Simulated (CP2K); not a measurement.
Two runs for the C K edge of 1,3-cyclohexadiene. Run A: CP2K XAS_TDP, all-electron GAPW, PBEh(45%), aug-cc-pVDZ, TDA, no relativity. Run B differs in one setting.

First lines with a strength over 0.0015. A:

```csv
atom,energy (eV),states,"strength, one atom"
"C1 (bonded to 2 C and 2 H), 2 alike",283.93,1,0.0094
,284.53,1,0.0202
,285.46,1,0.0018
,286.16,1,0.0019
,286.49,1,0.0112
"C2 (bonded to 2 C and H), 2 alike",280.75,1,0.0500
,284.08,1,0.0095
,284.94,1,0.0021
,285.97,1,0.0034
,286.43,1,0.0034
"C3 (bonded to 2 C and H), 2 alike",281.04,1,0.0404
,284.00,1,0.0095
,284.38,1,0.0146
,284.99,1,0.0048
,285.68,1,0.0016
```

B:

```csv
atom,energy (eV),states,"strength, one atom"
"C1 (bonded to 2 C and 2 H), 2 alike",284.22,1,0.0094
,284.82,1,0.0203
,285.75,1,0.0018
,286.44,1,0.0019
,286.78,1,0.0111
"C2 (bonded to 2 C and H), 2 alike",280.99,1,0.0502
,284.35,1,0.0097
,285.20,1,0.0021
,286.22,1,0.0034
,286.69,1,0.0034
"C3 (bonded to 2 C and H), 2 alike",281.26,1,0.0408
,284.26,1,0.0097
,284.59,1,0.0147
,285.23,1,0.0046
,285.93,1,0.0016
```

Q: Which was it: GW2X switched on, scalar relativity switched on, the functional, the basis?

Scalar relativity switched on. Relativity shifts all lines of an element by nearly the same amount and keeps their strengths. Against PBEh(45%) in aug-cc-pVDZ, the leading lines move by +0.29 eV (C1, to 284.22), +0.24 eV (C2, to 280.99) and +0.22 eV (C3, to 281.26).

Measured cost of this study's runs, whether or not they are used above (CP2K, core-level spectrum, PBEh(45%), all-electron, C6H8, 14 atoms, basis aug-cc-pVDZ): 2 runs, 1.7 min each, on 2 threads of Arm Neoverse V1, shared host.

[Banner, clock and machine lines of the logs are left out without a mark of their own.]

[Logs are printed without paths, hosts, clocks, repeated set-up lines and the standing remarks that a program may print on its own settings, such as how far it seeks lower states.]

[Hosts, paths, dates, database ids (printed as entryN), source tags and the programs' standing remarks are cut or masked in the printed files.]
